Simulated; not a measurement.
# The TiSi2N4 monolayer under a gate

How does the TiSi2N4 monolayer take up charge from its gate?

Program: an electronic-structure code. Level of theory: plane-wave DFT, PBE-D3(BJ), built-in PAW, in the first sound run; inputs show where later runs differ. Results are calculated unless marked as measured.

**1. Starting point**

The cell holds 7 atoms: 4 N, 2 Si and 1 Ti. Its edges and angles: a = 2.920 Å, b = 2.920 Å, c = 45.043 Å, α = 90.0°, β = 90.0°, γ = 120.0°. Vacuum lies along c.

As a file:

```cif
data_structure
_symmetry_space_group_name_H-M 'P 1'
_symmetry_Int_Tables_number 1
_cell_length_a 2.9200
_cell_length_b 2.9200
_cell_length_c 45.0425
_cell_angle_alpha 90.000
_cell_angle_beta 90.000
_cell_angle_gamma 120.000
_cell_volume 332.60
loop_
_atom_site_label
_atom_site_type_symbol
_atom_site_fract_x
_atom_site_fract_y
_atom_site_fract_z
_atom_site_occupancy
N1 N 0.00000 0.00000 0.42182 1
Si2 Si 0.33333 0.66667 0.43225 1
N3 N 0.33333 0.66667 0.47110 1
Ti4 Ti 0.00000 0.00000 0.50000 1
N5 N 0.33333 0.66667 0.52890 1
Si6 Si 0.33333 0.66667 0.56775 1
N7 N 0.00000 0.00000 0.57818 1
```

**2. Relaxation**

The starting cell is a guess, so the in-plane lattice and the atoms are relaxed first, with the slab cut off from its images along the normal.

input.yaml reads:

```yaml
crystal:
  lattice:
    - [2.92, 0.0, 0.0]
    - [-1.46, 2.5287941791, 0.0]
    - [0.0, 0.0, 45.0425286479]
  atoms:
    - { symbol: "N", position: [0.0, 0.0, 0.4218235648] }
    - { symbol: Si, position: [0.3333333333, 0.6666666667, 0.4322455436] }
    - { symbol: "N", position: [0.3333333333, 0.6666666667, 0.4710977141] }
    - { symbol: Ti, position: [0.0, 0.0, 0.5] }
    - { symbol: "N", position: [0.3333333333, 0.6666666667, 0.5289022859] }
    - { symbol: Si, position: [0.3333333333, 0.6666666667, 0.5677544564] }
    - { symbol: "N", position: [0.0, 0.0, 0.5781764352] }
  periodic: [true, true, false]
kpoints:
  mp_grid: { grid: [12, 12, 1] }
hamiltonian:
  xc: pbe
  dispersion: d3bj
scf:
  occupations: { method: fermi_dirac, width: 0.05 }
  convergence: { dr2_threshold: 1.0e-09 }
relax:
  f_tol: 0.004
  max_steps: 90
  cell: {}
output:
  write_potential: true
  write_density: true
  volumetric_format: npy
```

Launch:

```sh
$ dft run input.yaml --threads 4 --pin off --max-ram 16384MiB --backend cpu --events-out ev --progress --plain --runs-dir out
```

Numbers of over 12 decimals in the logs are rounded to 6 here.

Output:

```text
Warning: relax.cell: scf.convergence.dr2_threshold = 1e-9 eV is looser than the 2.41007176491e-10 eV advised for a relaxation that steers and ends on the stress (1e-10 eV for each atom of the cell: 7, times the square of relax.cell.stress_2d_tol = 0.05 N/m over 17.0 Å (the atoms' height at the walk's start and 5 Å past either face), 2.934e-2 GPa, over a crystal's default 0.05). What an SCF threshold leaves in a stress goes as its square root, and in the free energy as the threshold itself, and one threshold admits the most on a small cell: [figures from the program's tests cut] Set scf.convergence.dr2_threshold to 2.41007176491e-10 eV or tighter. [rest of the remark cut]
Engine: dft, aarch64-unknown-linux-gnu
Pseudopotentials: kind: paw
Pseudopotential: N, paw, valence charge 5, recommended cutoff 420 eV (normal), N.paw
Pseudopotential: Si, paw, valence charge 4, recommended cutoff 420 eV (normal), Si.paw
Pseudopotential: Ti, paw, valence charge 12, recommended cutoff 420 eV (normal), Ti.paw
Functional definition: PBE
  parameter kappa = 0.804
  parameter beta = 0.066725
  exchange = pbe_x(kappa = kappa, mu = beta*pi^2/3)
  correlation = pbe_c(beta = beta)
Crystal: 7 atoms, lattice volume = 332.598 Å³
Basis set: ecut = 420 eV, 6463 PW (Γ), exchange–correlation on 40×40×640 points (8 copies of the dense FFT grid, shifted against one another)
Bands: 27, of which v1, the nominal top of the filled ones, is band 20 counted from 1 (19 counted from 0)
Symmetry: 12 space group operations
Space group: P-6m2 (ITA 187), of the structure as read, at distance tolerance 6.9e-5 Å
k-points: 19 of 144 (time reversal used)
Non-local potential: N, projectors of the file, l = 0: 2, l = 1: 2, l = 2: 1
Non-local potential: Si, projectors of the file, l = 0: 2, l = 1: 2, l = 2: 2
Non-local potential: Ti, projectors of the file, l = 0: 3, l = 1: 2, l = 2: 3, l = 3: 1
PAW form: soft (Blöchl's): semilocal exchange-correlation on the pseudo side does not see the compensation charge
PAW one-centre angular grid: N, 110 points (default); XC on 64 Gauss nodes
PAW one-centre angular grid: Si, 110 points (default); XC on 64 Gauss nodes
PAW one-centre angular grid: Ti, 590 points (default); XC on 64 Gauss nodes
Initial density: superposition of atomic densities (neutral atoms: chi_scale 0, normalization atom), corrected by the library's trained network
Initial wavefunctions: pseudopotential atomic-orbital guess
Functional: x = pbe(κ = 0.804, μ = 0.219515), c = pbe(β = 0.066725)
SCF iter   1: F=—  HF=-5315.805902 eV  |F-HF|=—  |Δ(HF+E_count)|=         —  Δρ=2.66e-3  dr2=7.90e-2  ethr=1.77e-3  ⟨swp⟩=12.1  Hψ=4062  notcnv=0  defer=19
preconditioner: auto → Resta (q_TF=auto, 1.917 Å⁻¹)  ε∞=2.2  [insulator: Δε(μ)=1.119 eV  Ē_g=10.640 eV  σ=0.050 eV  W_gap=1.00  n_scr=26 (ndim 8)  ℏωp=11.5 eV  f_vac=0.764  D(μ)=0.00/eV (n_scr^D=0)  ε∞_Penn≈2.2  vacuum switching on, ρ_ref=8.2e-3 e/Å³]
SCF iter   2: F=—  HF=-5315.810982 eV  |F-HF|=—  |Δ(HF+E_count)|=   5.08e-3  Δρ=4.47e-3  dr2=1.13e-1  ethr=1.97e-4  ⟨swp⟩=4.4  Hψ=1284  notcnv=0  defer=34
SCF iter   3: F=—  HF=-5315.798122 eV  |F-HF|=—  |Δ(HF+E_count)|=   1.29e-2  Δρ=1.23e-3  dr2=6.51e-3  ethr=1.97e-4  ⟨swp⟩=2.5  Hψ=652  notcnv=0  defer=34
SCF iter   4: F=—  HF=-5315.800576 eV  |F-HF|=—  |Δ(HF+E_count)|=   2.45e-3  Δρ=5.46e-4  dr2=1.24e-3  ethr=1.63e-5  ⟨swp⟩=3.5  Hψ=1114  notcnv=0  defer=34
SCF iter   5: F=—  HF=-5315.800891 eV  |F-HF|=—  |Δ(HF+E_count)|=   3.16e-4  Δρ=1.60e-4  dr2=8.66e-5  ethr=3.11e-6  ⟨swp⟩=2.7  Hψ=878  notcnv=0  defer=34
SCF iter   6: F=—  HF=-5315.800711 eV  |F-HF|=—  |Δ(HF+E_count)|=   1.80e-4  Δρ=6.13e-5  dr2=1.74e-5  ethr=2.17e-7  ⟨swp⟩=3.4  Hψ=1126  notcnv=0  defer=34
SCF iter   7: F=—  HF=-5315.800710 eV  |F-HF|=—  |Δ(HF+E_count)|=   1.12e-6  Δρ=3.30e-5  dr2=3.80e-6  ethr=4.36e-8  ⟨swp⟩=3.0  Hψ=926  notcnv=0  defer=34
SCF iter   8: F=—  HF=-5315.800756 eV  |F-HF|=—  |Δ(HF+E_count)|=   4.61e-5  Δρ=7.37e-6  dr2=2.15e-7  ethr=9.49e-9  ⟨swp⟩=3.1  Hψ=946  notcnv=0  defer=34
SCF iter   9: F=—  HF=-5315.800756 eV  |F-HF|=—  |Δ(HF+E_count)|=   9.12e-8  Δρ=1.71e-6  dr2=8.06e-9  ethr=5.37e-10  ⟨swp⟩=3.2  Hψ=1064  notcnv=0  defer=34
SCF iter  10: F=-5315.800756 eV  HF=-5315.800756 eV  |F-HF|=3.37e-11  |Δ(HF+E_count)|=   4.17e-9  Δρ=2.38e-7  dr2=1.65e-10  ethr=2.50e-12  ⟨swp⟩=10.4  Hψ=4691  notcnv=0
SCF 1 converged in 10 iterations: F = -5315.800756 eV  dr2 = 1.65e-10
  greatest PAW one-centre occupation: 0.999 electrons in one spin orbital (limit 2), on the Ti atom at site 3 (counted from 0), in its partial waves of l = 0
relax step   1: F+E_penalty+E_count = -5315.80075618 eV  Δ(F+E_penalty+E_count) = +0.000e0 eV  max|allowed force component| = 2.566e0 eV/Å  Δτ_max = 0.0000 Å  P = -0.630 N/m  Ω = 332.598 Å³  fix = [c, alpha, beta]  reactions: c -0.000 N/m  (10 SCF iters, accepted)
Crystal: 7 atoms, lattice volume = 336.297 Å³
Basis set: ecut = 420 eV, 6475 PW (Γ), exchange–correlation on 40×40×640 points (8 copies of the dense FFT grid, shifted against one another)
Initial density: handed on by an earlier stage of this run
Initial wavefunctions: those handed on with the density
iter 1 solved again at ethr=2.39e-3 eV; its pass at ethr=3.10e-3 eV (dr2=9.54e-1 eV) is discarded
SCF iter   1: F=—  HF=-5316.356585 eV  |F-HF|=—  |Δ(HF+E_count)|=         —  Δρ=1.61e-2  dr2=9.58e-1  ethr=2.39e-3  ⟨swp⟩=1.8  Hψ=4131  notcnv=0
preconditioner: auto → Resta (q_TF=auto, 1.913 Å⁻¹)  ε∞=2.1  [insulator: Δε(μ)=1.194 eV  Ē_g=10.846 eV  σ=0.050 eV  W_gap=1.00  n_scr=26 (ndim 8)  ℏωp=11.5 eV  f_vac=0.777  D(μ)=0.00/eV (n_scr^D=0)  ε∞_Penn≈2.1  vacuum switching on, ρ_ref=8.5e-3 e/Å³]
SCF iter   2: F=—  HF=-5316.196897 eV  |F-HF|=—  |Δ(HF+E_count)|=   1.60e-1  Δρ=8.04e-3  dr2=2.95e-1  ethr=2.39e-3  ⟨swp⟩=4.2  Hψ=1131  notcnv=0  defer=3
SCF iter   3: F=—  HF=-5316.177160 eV  |F-HF|=—  |Δ(HF+E_count)|=   1.97e-2  Δρ=6.91e-3  dr2=1.95e-1  ethr=7.37e-4  ⟨swp⟩=5.0  Hψ=1433  notcnv=0  defer=33
SCF iter   4: F=—  HF=-5316.153584 eV  |F-HF|=—  |Δ(HF+E_count)|=   2.36e-2  Δρ=2.68e-3  dr2=2.03e-2  ethr=4.87e-4  ⟨swp⟩=3.6  Hψ=1015  notcnv=0  defer=33
SCF iter   5: F=—  HF=-5316.152171 eV  |F-HF|=—  |Δ(HF+E_count)|=   1.41e-3  Δρ=7.46e-4  dr2=8.07e-4  ethr=5.06e-5  ⟨swp⟩=3.3  Hψ=1052  notcnv=0  defer=33
SCF iter   6: F=—  HF=-5316.152428 eV  |F-HF|=—  |Δ(HF+E_count)|=   2.57e-4  Δρ=2.36e-4  dr2=9.79e-5  ethr=2.02e-6  ⟨swp⟩=3.1  Hψ=1014  notcnv=0  defer=33
SCF iter   7: F=—  HF=-5316.152308 eV  |F-HF|=—  |Δ(HF+E_count)|=   1.20e-4  Δρ=4.25e-5  dr2=4.38e-6  ethr=2.45e-7  ⟨swp⟩=3.2  Hψ=1053  notcnv=0  defer=33
[...]
SCF iter   8: F=—  HF=-5316.211766 eV  |F-HF|=—  |Δ(HF+E_count)|=   4.99e-5  Δρ=5.27e-6  dr2=8.09e-8  ethr=1.55e-9  ⟨swp⟩=3.4  Hψ=1180  notcnv=0  defer=33
SCF iter   9: F=—  HF=-5316.211766 eV  |F-HF|=—  |Δ(HF+E_count)|=   1.91e-9  Δρ=9.13e-7  dr2=1.73e-9  ethr=2.02e-10  ⟨swp⟩=2.8  Hψ=1005  notcnv=0  defer=33
SCF iter  10: F=-5316.211766 eV  HF=-5316.211766 eV  |F-HF|=2.91e-11  |Δ(HF+E_count)|=   1.12e-9  Δρ=1.96e-7  dr2=9.74e-11  ethr=2.50e-12  ⟨swp⟩=13.1  Hψ=4388  notcnv=0
SCF 3 converged in 10 iterations: F = -5316.211766 eV  dr2 = 9.74e-11
relax step   3: F+E_penalty+E_count = -5316.21176576 eV  Δ(F+E_penalty+E_count) = -5.941e-2 eV  max|allowed force component| = 1.631e-1 eV/Å  Δτ_max = 0.0712 Å  P = +0.128 N/m  Ω = 332.895 Å³  energy of the carried Pulay correction = -1.909e-4 eV  fix = [c, alpha, beta]  reactions: c +0.000 N/m  (10 SCF iters, accepted)
[...]
relax step   4: F+E_penalty+E_count = -5316.21401179 eV  Δ(F+E_penalty+E_count) = -2.246e-3 eV  max|allowed force component| = 6.518e-2 eV/Å  Δτ_max = 0.0054 Å  P = +0.353 N/m  Ω = 332.600 Å³  energy of the carried Pulay correction = -1.482e-6 eV  fix = [c, alpha, beta]  reactions: c +0.000 N/m  (9 SCF iters, accepted)
[...]
relax step   5: F+E_penalty+E_count = -5316.21396576 eV  Δ(F+E_penalty+E_count) = +4.603e-5 eV  max|allowed force component| = 4.735e-2 eV/Å  Δτ_max = 0.0022 Å  P = -0.135 N/m  Ω = 332.956 Å³  energy of the carried Pulay correction = -2.300e-4 eV  fix = [c, alpha, beta]  reactions: c -0.000 N/m  (9 SCF iters, accepted)
[...]
relax step   6: F+E_penalty+E_count = -5316.21410202 eV  Δ(F+E_penalty+E_count) = -1.363e-4 eV  max|allowed force component| = 1.990e-4 eV/Å  Δτ_max = 0.0009 Å  P = -0.000 N/m  Ω = 332.849 Å³  energy of the carried Pulay correction = -1.616e-4 eV  fix = [c, alpha, beta]  reactions: c -0.000 N/m  (8 SCF iters, accepted)
Initial wavefunctions: pseudopotential atomic-orbital guess (no wavefunctions were taken with the density)
iter 1 solved again at ethr=2.20e-7 eV; its pass at ethr=3.10e-3 eV (dr2=8.82e-5 eV) is discarded
SCF iter   1: F=—  HF=-5316.214398 eV  |F-HF|=—  |Δ(HF+E_count)|=         —  Δρ=6.49e-6  dr2=2.25e-8  ethr=2.20e-7  ⟨swp⟩=6.6  Hψ=6835  notcnv=0
eigensolver tolerance schedule: the retry pair's looser diagonalisation over-reported the residual by 3924.00 of it (diagonalisation noise at 0.39 of the residual, at the tolerance the schedule requests for it); recorded, not acted on — ethr = c·dr2/N_el stays at c = 1.0e-1
preconditioner: auto → Resta (q_TF=auto, 1.917 Å⁻¹)  ε∞=2.1  [insulator: Δε(μ)=1.369 eV  Ē_g=10.867 eV  σ=0.050 eV  W_gap=1.00  n_scr=26 (ndim 8)  ℏωp=11.5 eV  f_vac=0.769  D(μ)=0.00/eV (n_scr^D=0)  ε∞_Penn≈2.1  vacuum switching on, ρ_ref=8.6e-3 e/Å³]
SCF iter   2: F=—  HF=-5316.214270 eV  |F-HF|=—  |Δ(HF+E_count)|=   1.28e-4  Δρ=3.31e-6  dr2=1.20e-8  ethr=5.62e-11  ⟨swp⟩=6.0  Hψ=2016  notcnv=0
SCF iter   3: F=—  HF=-5316.214277 eV  |F-HF|=—  |Δ(HF+E_count)|=   7.01e-6  Δρ=2.37e-6  dr2=2.88e-9  ethr=3.00e-11  ⟨swp⟩=2.6  Hψ=780  notcnv=0
SCF iter   4: F=—  HF=-5316.214290 eV  |F-HF|=—  |Δ(HF+E_count)|=   1.24e-5  Δρ=8.03e-7  dr2=3.31e-9  ethr=7.21e-12  ⟨swp⟩=3.8  Hψ=1146  notcnv=0
SCF iter   5: F=-5316.214292 eV  HF=-5316.214291 eV  |F-HF|=3.32e-7  |Δ(HF+E_count)|=   1.47e-6  Δρ=3.81e-7  dr2=8.06e-10  ethr=2.50e-12  ⟨swp⟩=15.4  Hψ=4955  notcnv=0
SCF 7 converged in 5 iterations: F = -5316.214292 eV  dr2 = 8.06e-10
relax step   7: F+E_penalty+E_count = -5316.21429162 eV  Δ(F+E_penalty+E_count) = -1.896e-4 eV  max|allowed force component| = 1.434e-4 eV/Å  Δτ_max = 0.0000 Å  P = +0.008 N/m  Ω = 332.849 Å³  fix = [c, alpha, beta]  reactions: c +0.000 N/m  stress off target by 7.87e-3 N/m on what of the cell is left free  SCF on the basis re-selected at this cell (its energy is not comparable with the rows above)  (5 SCF iters)
basis re-selected at this cell: Δ(F+E_penalty+E_count) = -1.896e-4 eV, ΔP = +0.008 N/m vs the last step (what re-selecting the basis moved, of the pressure what is left beyond the Pulay correction that the steps carried, after the strain that the cell walked since its last selection, with what the two solves' SCF thresholds leave and, on support functions, any second-order correction that the steps lacked; it is no m [...]
WARN: The output density's exchange-correlation potential varies sharply where the density is thin. Do not read a vacuum level from v_tot or v_xc, or from such a field of the output density. On a cell that repeats whose density bears no net charge and no dipole along the vacuum's axis use v_es (v_loc + v_h of the components); under efield.dipole_correction with no amplitude use v_es + v_field, which holds any externa [...]
SCF converged after 5 iterations
Free energy (F): -5316.214292 eV
Harris-Foulkes:  -5316.214291 eV  (|F-HF|=3.32e-7)
Internal energy: -5316.214291 eV  (E = F + TS)
E sigma→0 (E₀):  -5316.214291 eV
Entropy (-TS):   -0.000000 eV (-0.000 meV/atom)
Fermi energy:    -6.023913 eV
--- Per-component energies (eV) ---
  E_band       = -772.758352
  E_kinetic    = 897.102052
  E_local      = -170954.239308  (includes V_loc(G=0)·N_el)
  E_nonlocal   = 235.041930
  E_hartree    = 84915.112099
  E_xc         = -454.662074
  E_vxc        = -529.716017  (∫ρ·V_xc dr)
  E_paw        = -2581.873882  (= ΣΔE_a)
  E_vpaw       = -251.170364  (= ΣTr[D̂ρ^β])
  E_aug_tail   = 0.000528  (compensation charges beyond the density's cutoff)
  E_ewald      = 82629.095094
  E_disp       = -1.790730  (pairwise vdW)
  E_smearing   = -0.000000  (= −TS)
  E_closure    = -0.000000  (closes the sum)
  Σ components = -5316.214292   (vs F -5316.214292, Δ=0.00e0)
--- Forces (eV/Å), atoms counted from 1 ---
  atom   1  N      0.00000000    -0.00000000     0.00010368
  atom   2  Si    -0.00000000     0.00000000     0.00008024
  atom   3  N      0.00000000    -0.00000000    -0.00014337
  atom   4  Ti     0.00000000    -0.00000000     0.00000000
  atom   5  N      0.00000000    -0.00000000     0.00014337
  atom   6  Si    -0.00000000     0.00000000    -0.00008024
  atom   7  N     -0.00000000    -0.00000000    -0.00010368
  max |Σ_I F_I| component: 7.40e-17 eV/Å
--- 2D stress c σ (N/m, compression-positive) ---
        0.007869       0.000000       0.000000
        0.000000       0.007869       0.000000
        0.000000       0.000000       0.000000
  P = ½ c Tr σ = 0.0079 N/m
--- Band table (eV; the first three rows and the last of 19) ---
  k-point 0: bands = [... 16 lower, -8.3865, -7.2488, -7.1111, -7.1111, -4.2761, -2.2195, -2.2195, -2.1129, ... 3 higher]
  k-point 1: bands = [... 16 lower, -8.2986, -7.3904, -7.2335, -7.0508, -4.3383, -2.3315, -2.3185, -2.1537, ... 3 higher]
  k-point 2: bands = [... 16 lower, -8.0622, -7.7258, -7.5383, -7.1164, -4.6535, -2.4092, -2.3310, -2.2607, ... 3 higher]
  k-point 18: bands = [... 16 lower, -9.3766, -9.0046, -7.3025, -6.6486, -4.8110, -3.3136, -1.9810, -1.5773, ... 3 higher]
  the weakly bound empty levels are not read free of the cell's end (no_gap_told)
--- Relaxed structure (6 steps of the walk, 6 accepted, 1 SCFs on fresh bases) ---
  F+E_penalty+E_count = -5316.21429162 eV   max|allowed force component| = 1.434e-4 eV/Å   (the final SCF, on the basis selected at the relaxed cell)
  cell:  # Å, volume = 332.8493 Å³
    - [2.921105, 0, 0.0]
    - [-1.460552, 2.529751, 0.0]
    - [0.0, 0.0, 45.0425286479]
  atoms:
    - { symbol: N, position: [1.0573552618555e-17, -5.135725556199063e-17, 0.423708] }
    - { symbol: Si, position: [0.333333, 0.666667, 0.435146] }
    - { symbol: N, position: [0.333333, 0.666667, 0.473916] }
    - { symbol: Ti, position: [1.0573552618555009e-17, -5.135725556199062e-17, 0.500000] }
    - { symbol: N, position: [0.333333, 0.666667, 0.526084] }
    - { symbol: Si, position: [0.333333, 0.666667, 0.564854] }
    - { symbol: N, position: [1.0573552618555e-17, -5.135725556199063e-17, 0.576292] }
```

It took 39 s on 4 threads of Arm Neoverse V1, shared host; peak memory 0.68 GiB; 2.5 min of CPU time.

The steps of the relaxation:

| step | energy less that of the first step (eV) | largest force component (eV/Å) | volume (Å³) |
| --- | --- | --- | --- |
| 1 | 0.0000 | 2.5658 | 332.60 |
| 2 | -0.3516 | 0.9391 | 336.30 |
| 3 | -0.4110 | 0.1631 | 332.89 |
| 4 | -0.4133 | 0.0652 | 332.60 |
| 5 | -0.4132 | 0.0473 | 332.96 |
| 6 | -0.4133 | 0.0002 | 332.85 |
| 7* | -0.4135 | 0.0001 | 332.85 |

Relaxation steps marked * repeat the geometry before them on a plane-wave basis chosen anew for their cell, so energy and pressure can jump there.

Forces are held to the 12 operations that the run works with; a distortion that breaks them can't arise in this run.

| cell as run | before | after | change |
| --- | --- | --- | --- |
| a (Å) | 2.920 | 2.921 | +0.0 % |
| b (Å) | 2.920 | 2.921 | +0.0 % |

The atoms that moved most (Å, along periodic axes as changes of fractional coordinates times the final cell, across vacuum about the mean position):

| atom | dx | dy | dz | length |
| --- | --- | --- | --- | --- |
| Si6 | 0.000 | 0.000 | -0.131 | 0.131 |
| Si2 | 0.000 | 0.000 | 0.131 | 0.131 |
| N5 | 0.000 | 0.000 | -0.127 | 0.127 |
| N3 | 0.000 | 0.000 | 0.127 | 0.127 |
| N7 | 0.000 | 0.000 | -0.085 | 0.085 |
| N1 | 0.000 | 0.000 | 0.085 | 0.085 |

Final coordinates:

```xyz
7
Lattice="2.9211 0.0000 0.0000 -1.4606 2.5298 0.0000 0.0000 0.0000 45.0425" Properties=species:S:1:pos:R:3
N     0.0000    0.0000   19.0849
Si    0.0000    1.6865   19.6001
N     0.0000    1.6865   21.3464
Ti    0.0000    0.0000   22.5213
N     0.0000    1.6865   23.6962
Si    0.0000    1.6865   25.4425
N     0.0000    0.0000   25.9577
```

The lattice constant a goes from 2.920 to 2.921 Å.

(Continued in part 2 of 3.)

[Logs are printed without paths, hosts, clocks, repeated set-up lines and the standing remarks that a program may print on its own settings, such as how far it seeks lower states.]

[Hosts, paths, dates, database ids (printed as entryN), source tags and the programs' standing remarks are cut or masked in the printed files.]

[Maps of the electrostatic potential energy from the program leave out the sawtooth potential of an applied field or a dipole correction, so their vacuum need not be flat; planar profiles and work functions include it.]
